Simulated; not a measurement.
**Lattice dynamics of SnGe (model cell, started as layered BN type)**

Wanted: phonon frequencies of SnGe (model cell, started as layered BN type) and what follows from them.

Program: an electronic-structure code. Level of theory: DFT LDA, scalar-relativistic, plane waves, PAW; PAW set soft_1. Results are calculated unless marked as measured.

The structure was built from a prototype and need not be the compound's stable phase.

## 1. Starting point

The structure is hexagonal, space group P6_3/mmc (No. 194). The conventional cell has a = 4.286 Å, b = 4.286 Å, c = 6.187 Å, α = 90.00°, β = 90.00°, γ = 120.00°. Nearest to Sn lie 3 Ge at 2.47 Å. Ge has 3 Sn at 2.47 Å nearest. Farther neighbours are not listed.

## 2. Rough relaxation

The start is far from rest, so a relaxation with loose tolerances brings it close first.

Input file input.yaml:

```yaml
crystal:
  lattice:
    - [4.28648, 0.0, 0.0]
    - [-2.14324, 3.7122, 0.0]
    - [0.0, 0.0, 6.187]
  atoms:
    - { symbol: Sn, position: [0.333333, 0.666667, 0.25] }
    - { symbol: Sn, position: [0.666667, 0.333333, 0.75] }
    - { symbol: Ge, position: [0.666667, 0.333333, 0.25] }
    - { symbol: Ge, position: [0.333333, 0.666667, 0.75] }
kpoints:
  mp_grid: { grid: [6, 6, 4] }
hamiltonian:
  xc: lda
  pseudopotentials: { kind: paw, paw: { folder: soft_1 }, xc_functional: pbe }
scf:
  occupations: { method: gaussian, width: 0.1 }
output:
  forces: true
  stress: true
  eigenvalues: true
relax:
  adjacent_minimum: "off"
  f_tol: 0.05
  max_steps: 80
  cell: { stress_tol: 0.5 }
```

Launch:

```console
$ dft run input.yaml --threads 4 --pin off --max-ram 10240MiB --backend cpu --events-out ev --progress --plain --runs-dir out
```

Numbers of over 12 decimals in the logs are rounded to 6 here.

The log of the run:

```text
[...]
cell:  # Å, volume = 108.9201 Å³
    - [4.735726, 0.0, 0.0]
    - [-2.367863, 4.101259, 0.0]
    - [0.0, 0.0, 5.607950]
  atoms:
    - { symbol: Sn, position: [0.333333, 0.666667, 0.25] }
    - { symbol: Sn, position: [0.666667, 0.333333, 0.75] }
    - { symbol: Ge, position: [0.666667, 0.333333, 0.25] }
    - { symbol: Ge, position: [0.333333, 0.666667, 0.75] }
[key lines of the parts left out:]
SCF converged after 5 iterations
Free energy (F): -20189.663906 eV
Fermi energy:    8.054483 eV
P = ⅓ Tr σ = -0.1509 GPa (-1.509 kbar)
```

It took 8.5 s on 4 threads of Arm Neoverse V1, shared host; peak memory 0.44 GiB.

Relaxation path:

| step | energy less that of the first step (eV) | largest force component (eV/Å) | pressure (GPa) | volume (Å³) |
| --- | --- | --- | --- | --- |
| 1 | 0.0000 | 0.0000 | 8.69 | 98.45 |
| 2 | -0.5246 | 0.0000 | 1.77 | 105.97 |
| 3 | -0.6263 | 0.0000 | 1.71 | 105.03 |
| 4 | -0.6968 | 0.0000 | 0.73 | 107.01 |
| 5 | -0.5672 | 0.0000 | 1.15 | 108.39 |
| 6 | -0.7052 | 0.0000 | -0.20 | 108.92 |
| 7* | -0.7091 | 0.0000 | -0.15 | 108.92 |

Relaxation steps marked * repeat the geometry before them on a plane-wave basis chosen anew for their cell, so energy and pressure can jump there. Relaxation step 5 was tried and not accepted.

The run keeps the 24 symmetry operations that it works with, so distortions that break them were not tested.

| conventional cell, symmetrised | before | after | change |
| --- | --- | --- | --- |
| a (Å) | 4.286 | 4.736 | +10.5 % |
| b (Å) | 4.286 | 4.736 | +10.5 % |
| c (Å) | 6.187 | 5.608 | -9.4 % |
| volume (Å³/atom) | 24.61 | 27.23 | +10.6 % |

The relaxed structure:

```xyz
4
Lattice="4.7357 0.0000 0.0000 -2.3679 4.1013 0.0000 0.0000 0.0000 5.6080" Properties=species:S:1:pos:R:3 pbc="T T T"
Sn    0.0000    2.7342    1.4020
Sn    2.3679    1.3671    4.2060
Ge    2.3679    1.3671    1.4020
Ge    0.0000    2.7342    4.2060
```

This step gave:

* pressure: -0.1509 GPa
* volume per atom: 27.23 Å³
* gap on the k-mesh: 0 eV

In this step the volume went from 24.61 to 27.23 Å³/atom.

## 3. Relaxation

The cell and atoms are relaxed, since residual forces and stress would shift the frequencies.

Input file input.yaml:

```yaml
crystal:
  lattice:
    - [4.735725733, 0.0, 0.0]
    - [-2.3678628665, 4.1012587901, 0.0]
    - [0.0, 0.0, 5.6079500902]
  atoms:
    - { symbol: Sn, position: [0.3333333333, 0.6666666667, 0.25] }
    - { symbol: Sn, position: [0.6666666667, 0.3333333333, 0.75] }
    - { symbol: Ge, position: [0.6666666667, 0.3333333333, 0.25] }
    - { symbol: Ge, position: [0.3333333333, 0.6666666667, 0.75] }
kpoints:
  mp_grid: { grid: [12, 12, 8] }
hamiltonian:
  xc: lda
  pseudopotentials: { kind: paw, paw: { folder: soft_1 }, xc_functional: pbe }
scf:
  occupations: { method: gaussian, width: 0.1 }
output:
  forces: true
  stress: true
  eigenvalues: true
  write_density: true
  write_potential: true
  elf: true
  volumetric_format: npy
relax:
  adjacent_minimum: "off"
  f_tol: 0.005
  max_steps: 80
  cell: { stress_tol: 0.05 }
```

The log of the run:

```text
[...]
Crystal: 4 atoms, lattice volume = 108.920 Å³
Basis set: ecut = 420 eV, 2089 PW (Γ)
Bands: 34, of which v1, the nominal top of the filled ones, is band 28 counted from 1 (27 counted from 0)
Symmetry: 24 space group operations
[...]
k-points: 95 of 1152
[...]
SCF iter   1: F=—  HF=-20189.846793 eV  |F-HF|=—  |Δ(HF+E_count)|=         —  Δρ=2.03e-2  dr2=6.11e-1  ethr=3.10e-3  ⟨swp⟩=6.2  Hψ=14185  notcnv=0  defer=2
[...]
SCF iter   7: F=-20189.650338 eV  HF=-20189.650338 eV  |F-HF|=8.21e-9  |Δ(HF+E_count)|=   5.02e-7  Δρ=8.54e-6  dr2=4.93e-8  ethr=1.79e-10  ⟨swp⟩=13.4  Hψ=26478  notcnv=0
SCF 1 converged in 7 iterations: F = -20189.650338 eV  dr2 = 4.93e-8
[...]
relax step   1: F+E_penalty+E_count = -20189.65033776 eV  Δ(F+E_penalty+E_count) = +0.000e0 eV  max|allowed force component| = 1.573e-16 eV/Å  Δτ_max = 0.0000 Å  P = -0.107 GPa  Ω = 108.920 Å³  (7 SCF iters, dr2 threshold 1.00e-7 eV, accepted)
Crystal: 4 atoms, lattice volume = 108.576 Å³
Basis set: ecut = 420 eV, 2149 PW (Γ)
[...]
SCF iter   4: F=-20189.677826 eV  HF=-20189.677826 eV  |F-HF|=1.78e-7  |Δ(HF+E_count)|=   1.93e-6  Δρ=2.06e-5  dr2=2.91e-7  ethr=7.14e-10  ⟨swp⟩=12.4  Hψ=28891  notcnv=0
SCF 2 converged in 4 iterations: F = -20189.677826 eV  dr2 = 2.91e-7
  Residual-converged pass: ⟨swp⟩=1.0  Hψ=3611  notcnv=0  max |occ|·‖R‖ = 7.0e-9 eV (tolerance 1.0e-8 eV)  dr2=2.91e-7  dr2_onsite=8.90e-8  max |Δocc| = 4.2e-10
relax step   2: F+E_penalty+E_count = -20189.67782605 eV  Δ(F+E_penalty+E_count) = -2.749e-2 eV  max|allowed force component| = 2.741e-16 eV/Å  Δτ_max = 0.0000 Å  P = -0.208 GPa  Ω = 108.576 Å³  energy of the carried Pulay correction = +2.812e-5 eV  (4 SCF iters, dr2 threshold 4.00e-7 eV, accepted)
Crystal: 4 atoms, lattice volume = 108.030 Å³
[...]
SCF iter   4: F=-20189.678278 eV  HF=-20189.678278 eV  |F-HF|=6.08e-8  |Δ(HF+E_count)|=   2.78e-7  Δρ=6.07e-6  dr2=3.78e-8  ethr=7.03e-10  ⟨swp⟩=10.7  Hψ=24931  notcnv=0
SCF 3 converged in 4 iterations: F = -20189.678278 eV  dr2 = 3.78e-8
[...]
relax step   3: F+E_penalty+E_count = -20189.67827754 eV  Δ(F+E_penalty+E_count) = -4.515e-4 eV  max|allowed force component| = 2.128e-16 eV/Å  Δτ_max = 0.0000 Å  P = +0.073 GPa  Ω = 108.030 Å³  energy of the carried Pulay correction = +8.092e-5 eV  (4 SCF iters, dr2 threshold 3.94e-7 eV, accepted)
[...]
relax step   4: F+E_penalty+E_count = -20189.67830189 eV  Δ(F+E_penalty+E_count) = -2.435e-5 eV  max|allowed force component| = 2.637e-16 eV/Å  Δτ_max = 0.0000 Å  P = -0.002 GPa  Ω = 108.183 Å³  energy of the carried Pulay correction = +6.628e-5 eV  (4 SCF iters, dr2 threshold 1.94e-8 eV, accepted)
[...]
SCF iter   1: F=—  HF=-20189.678257 eV  |F-HF|=—  |Δ(HF+E_count)|=         —  Δρ=4.21e-5  dr2=7.25e-8  ethr=4.83e-7  ⟨swp⟩=3.0  Hψ=20538  notcnv=0
eigensolver tolerance schedule: the retry pair's looser diagonalisation over-reported the residual by 3726.22 of it (diagonalisation noise at 1.38 of the residual, at the tolerance the schedule requests for it); recorded, not acted on — ethr = c·dr2/N_el stays at c = 1.0e-1
SCF iter   2: F=—  HF=-20189.678261 eV  |F-HF|=—  |Δ(HF+E_count)|=   3.87e-6  Δρ=3.00e-6  dr2=4.43e-9  ethr=1.29e-10  ⟨swp⟩=3.2  Hψ=7356  notcnv=0
[...]
SCF iter   5: F=-20189.678261 eV  HF=-20189.678261 eV  |F-HF|=2.18e-11  |Δ(HF+E_count)|=  5.82e-11  Δρ=1.27e-7  dr2=1.26e-11  ethr=1.00e-12  ⟨swp⟩=7.2  Hψ=15743  notcnv=0
SCF 5 converged in 5 iterations: F = -20189.678261 eV  dr2 = 1.26e-11
relax step   5: F+E_penalty+E_count = -20189.67826119 eV  Δ(F+E_penalty+E_count) = +4.070e-5 eV  max|allowed force component| = 2.949e-16 eV/Å  Δτ_max = 0.0000 Å  P = -0.002 GPa  Ω = 108.183 Å³  stress off target by 5.46e-3 GPa  SCF on the basis re-selected at this cell (its energy is not comparable with the rows above)  (5 SCF iters)
basis re-selected at this cell: Δ(F+E_penalty+E_count) = +4.070e-5 eV, ΔP = +0.000 GPa vs the last step (what re-selecting the basis moved, of the pressure what is left beyond the Pulay correction that the steps carried, after the strain that the cell walked since its last selection, with what the two solves' SCF thresholds leave and, on support functions, any second-order correction that the steps lacked; it is no m [...]
SCF converged after 5 iterations
Free energy (F): -20189.678261 eV
[...]
Internal energy: -20189.666293 eV  (E = F + TS)
E sigma→0 (E₀):  -20189.672277 eV
Entropy (-TS):   -0.011968 eV (-2.992 meV/atom)
Fermi energy:    8.102955 eV
[...]
--- Stress (GPa, compression-positive) ---
       -0.005325       0.000000       0.000000
       -0.000000      -0.005325      -0.000000
        0.000000      -0.000000       0.005458
  P = ⅓ Tr σ = -0.0017 GPa (-0.017 kbar)
--- Band table (eV; the first three rows and the last of 95) ---
  k-point 0: bands = [... 24 lower, 5.8149, 5.8149, 7.5827, 8.3750, 8.3750, 8.4557, 9.7839, 9.7839, ... 2 higher]
  k-point 1: bands = [... 24 lower, 5.8833, 5.8833, 6.8433, 8.2237, 8.2237, 9.3486, 9.8384, 9.8384, ... 2 higher]
  k-point 2: bands = [... 24 lower, 5.9433, 6.0850, 6.0850, 7.8323, 7.8323, 10.0216, 10.0216, 10.6772, ... 2 higher]
  k-point 94: bands = [... 24 lower, 4.6658, 4.6658, 9.4769, 9.4769, 10.1379, 10.1379, 11.5590, 11.5590, ... 2 higher]
--- Relaxed structure (4 steps of the walk, 4 accepted, 1 SCFs on fresh bases) ---
[...]
cell:  # Å, volume = 108.1825 Å³
    - [4.672266, 0, 0]
    - [-2.336133, 4.046301, 5.306078698393405e-19]
    - [0, 7.255388171790059e-19, 5.722308]
  atoms:
    - { symbol: Sn, position: [0.333333, 0.666667, 0.25] }
    - { symbol: Sn, position: [0.666667, 0.333333, 0.75] }
    - { symbol: Ge, position: [0.666667, 0.333333, 0.25] }
    - { symbol: Ge, position: [0.333333, 0.666667, 0.75] }
```

The job ended after 28 s (4 threads; peak memory 0.59 GiB).

Step by step:

| step | energy less that of the first step (eV) | largest force component (eV/Å) | pressure (GPa) | volume (Å³) |
| --- | --- | --- | --- | --- |
| 1 | 0.0000 | 0.0000 | -0.11 | 108.92 |
| 2 | -0.0275 | 0.0000 | -0.21 | 108.58 |
| 3 | -0.0279 | 0.0000 | 0.07 | 108.03 |
| 4 | -0.0280 | 0.0000 | 0.00 | 108.18 |
| 5* | -0.0279 | 0.0000 | 0.00 | 108.18 |

Relaxation steps marked * repeat the geometry before them on a plane-wave basis chosen anew for their cell, so energy and pressure can jump there.

The run keeps the 24 symmetry operations that it works with, so distortions that break them were not tested.

| conventional cell, symmetrised | before | after | change |
| --- | --- | --- | --- |
| a (Å) | 4.736 | 4.672 | -1.3 % |
| b (Å) | 4.736 | 4.672 | -1.3 % |
| c (Å) | 5.608 | 5.722 | +2.0 % |
| volume (Å³/atom) | 27.23 | 27.05 | -0.7 % |

Final coordinates:

```xyz
4
Lattice="4.6723 0.0000 0.0000 -2.3361 4.0463 0.0000 0.0000 0.0000 5.7223" Properties=species:S:1:pos:R:3 pbc="T T T"
Sn    0.0000    2.6975    1.4306
Sn    2.3361    1.3488    4.2917
Ge    2.3361    1.3488    1.4306
Ge    0.0000    2.6975    4.2917
```

This step gave:

- pressure: -0.001730 GPa
- volume per atom: 27.05 Å³

Electrostatic potential energy in the ac plane at fractional y = 0.333, with atoms of Sn and Ge within 0.2 Å of it. With pseudopotentials it is smooth inside the atoms' cores, unlike the true potential.

Ten even steps from '_' (-20 eV) to '@' (11 eV), each cell a mean:
```
@@@@@@@@@@@@@@%%##**##%%@@@@
@@@@@@@@@@@@%%++..__..==##@@
@@@@@@@@@@%%**__..==::__++%%
@@@@@@@@@@%%++__##@@%%__--%%
@@@@@@@@@@%%++__**@@%%__--%%
@@@@@@@@@@%%**....==::__++%%
@@@@@@@@@@@@%%++::__..++##@@
@@@@@@@@@@@@@@%%######%%@@@@
@@@@@@@@@@@@@@@@%%%%%%@@@@@@
@@@@@@@@@@@@@@%%******%%@@@@
@@@@@@@@@@@@%%++::....==##@@
@@%%%%%%@@%%##::::::::::**%%
@@%%%%%%@@%%**..::--::..++%%
@@@@%%%%@@@@##::..::::::**%%
@@@@@@@@@@@@%%++::..::++%%@@
@@@@@@@@@@@@@@%%##****%%@@@@
@@@@@@@@@@@@@@@@%%%%%%@@@@@@
```
Columns run along a (4.7 Å; values clipped at the 3rd and 97th percentile), rows up along c (5.7 Å). Atoms in or near the plane, at fractional coordinates: Sn at (0.67, 0.75), Ge at (0.67, 0.25).

ELF in the ac plane at fractional y = 0.333, with atoms of Sn and Ge within 0.2 Å of it. It is the smooth field of the valence electrons, not physical close to the nuclei.

Values, 17 rows by 14 columns, each cell a mean:
```
0.14 0.14 0.16 0.15 0.14 0.18 0.27 0.35 0.37 0.38 0.38 0.36 0.30 0.20
0.26 0.26 0.26 0.26 0.26 0.30 0.34 0.32 0.29 0.27 0.29 0.32 0.33 0.32
0.39 0.38 0.38 0.38 0.39 0.40 0.35 0.28 0.14 0.07 0.11 0.25 0.33 0.40
0.47 0.45 0.44 0.45 0.47 0.45 0.35 0.20 0.03 0.00 0.01 0.16 0.32 0.42
0.47 0.45 0.44 0.44 0.46 0.44 0.35 0.21 0.04 0.00 0.02 0.17 0.32 0.42
0.39 0.37 0.37 0.37 0.38 0.40 0.35 0.28 0.15 0.08 0.12 0.26 0.33 0.39
0.25 0.25 0.25 0.25 0.25 0.29 0.33 0.32 0.30 0.28 0.30 0.32 0.33 0.31
0.13 0.13 0.15 0.14 0.13 0.16 0.26 0.36 0.39 0.40 0.39 0.37 0.29 0.18
0.11 0.12 0.14 0.13 0.11 0.14 0.24 0.40 0.50 0.53 0.51 0.42 0.28 0.16
0.19 0.19 0.21 0.20 0.19 0.23 0.35 0.48 0.52 0.53 0.52 0.49 0.39 0.26
0.33 0.32 0.32 0.32 0.33 0.40 0.49 0.49 0.43 0.38 0.42 0.48 0.50 0.43
0.43 0.38 0.36 0.37 0.42 0.51 0.54 0.45 0.27 0.25 0.24 0.41 0.52 0.53
0.46 0.39 0.37 0.38 0.44 0.54 0.55 0.42 0.24 0.55 0.25 0.37 0.52 0.56
0.43 0.38 0.36 0.37 0.41 0.50 0.54 0.45 0.28 0.22 0.24 0.42 0.52 0.53
0.32 0.30 0.31 0.30 0.31 0.38 0.48 0.49 0.45 0.41 0.44 0.49 0.49 0.41
0.18 0.19 0.21 0.19 0.18 0.23 0.35 0.47 0.52 0.53 0.52 0.49 0.39 0.25
0.11 0.12 0.13 0.12 0.11 0.14 0.23 0.39 0.50 0.53 0.51 0.42 0.27 0.15
```
Columns run along a (4.7 Å), rows up along c (5.7 Å). Atoms in or near the plane, at fractional coordinates: Sn at (0.67, 0.75), Ge at (0.67, 0.25).

Valence density in the ac plane at fractional y = 0.333, with atoms of Sn and Ge within 0.2 Å of it. It is the smooth field of the valence electrons, not physical close to the nuclei.

Ten steps, logarithmic in the rise over the least value, from '_' (0 e/Å³) to '@' (37 e/Å³), each cell a mean:
```
________________......______
______________..::--::..____
____________..::==++++--..__
____________..==**##**==::__
____________..==**##**==::__
____________..::==++++--..__
______________..::::::..____
________________......______
__________________..________
________________......______
______________..::----..____
____________..::**%%##--..__
____________..--##@@%%==..__
____________..::**%%**--..__
______________..::--::..____
________________......______
__________________..________
```
Columns run along a (4.7 Å), rows up along c (5.7 Å). Atoms in or near the plane, at fractional coordinates: Sn at (0.67, 0.75), Ge at (0.67, 0.25).

In this step the volume went from 27.23 to 27.05 Å³/atom.

## 4. Tight relaxation

Phonons need a cell at rest on their own settings, so the relaxation is repeated with tight tolerances on forces and stress, using the mesh and the filling of the phonon run that follows.

Input file input.yaml:

```yaml
crystal:
  lattice:
    - [4.672266334, 0.0, 0.0]
    - [-2.336133167, 4.0463013384, 0.0]
    - [0.0, 0.0, 5.722307856]
  atoms:
    - { symbol: Sn, position: [0.3333333333, 0.6666666667, 0.25] }
    - { symbol: Sn, position: [0.6666666667, 0.3333333333, 0.75] }
    - { symbol: Ge, position: [0.6666666667, 0.3333333333, 0.25] }
    - { symbol: Ge, position: [0.3333333333, 0.6666666667, 0.75] }
kpoints:
  mp_grid: { grid: [12, 12, 8] }
hamiltonian:
  xc: lda
  pseudopotentials: { kind: paw, paw: { folder: soft_1 }, xc_functional: pbe }
scf:
  occupations: { method: methfessel_paxton, width: 0.2 }
output:
  forces: true
  stress: true
  eigenvalues: true
relax:
  adjacent_minimum: "off"
  f_tol: 0.001
  max_steps: 60
  cell: { stress_tol: 0.01 }
```

The log of the run:

```text
[...]
Crystal: 4 atoms, lattice volume = 108.183 Å³
Basis set: ecut = 420 eV, 2149 PW (Γ)
Bands: 34, of which v1, the nominal top of the filled ones, is band 28 counted from 1 (27 counted from 0)
Symmetry: 24 space group operations
[...]
k-points: 95 of 1152
[...]
--- Relaxed structure (3 steps of the walk, 3 accepted, 1 SCFs on fresh bases) ---
[...]
cell:  # Å, volume = 108.1581 Å³
    - [4.670806, 0.0, 0]
    - [-2.335403, 4.045037, 0]
    - [0, 0, 5.724596]
  atoms:
    - { symbol: Sn, position: [0.333333, 0.666667, 0.25] }
    - { symbol: Sn, position: [0.666667, 0.333333, 0.750000] }
    - { symbol: Ge, position: [0.666667, 0.333333, 0.25] }
    - { symbol: Ge, position: [0.333333, 0.666667, 0.750000] }
[key lines of the parts left out:]
SCF converged after 7 iterations
Free energy (F): -20189.673422 eV
Fermi energy:    8.105287 eV
P = ⅓ Tr σ = 0.0036 GPa (0.036 kbar)
```

It took 20 s on 4 threads; peak memory 0.59 GiB.

Little changed from the start: no atom moved by 0.005 Å and no cell edge by 0.1 %.

Numbers from this step:

```yaml
pressure: 0.003636 GPa
volume_per_atom: 27.04 Å³
```

The forces vanish by symmetry and the pressure is 0.004 GPa, within the tolerances set. The cell now holds 27.04 Å³/atom.

[end of part 1 of 3]

[Logs are printed without paths, hosts, clocks, repeated set-up lines and the standing remarks that a program may print on its own settings, such as how far it seeks lower states.]

[Hosts, paths, dates, database ids (printed as entryN), source tags and the programs' standing remarks are cut or masked in the printed files.]
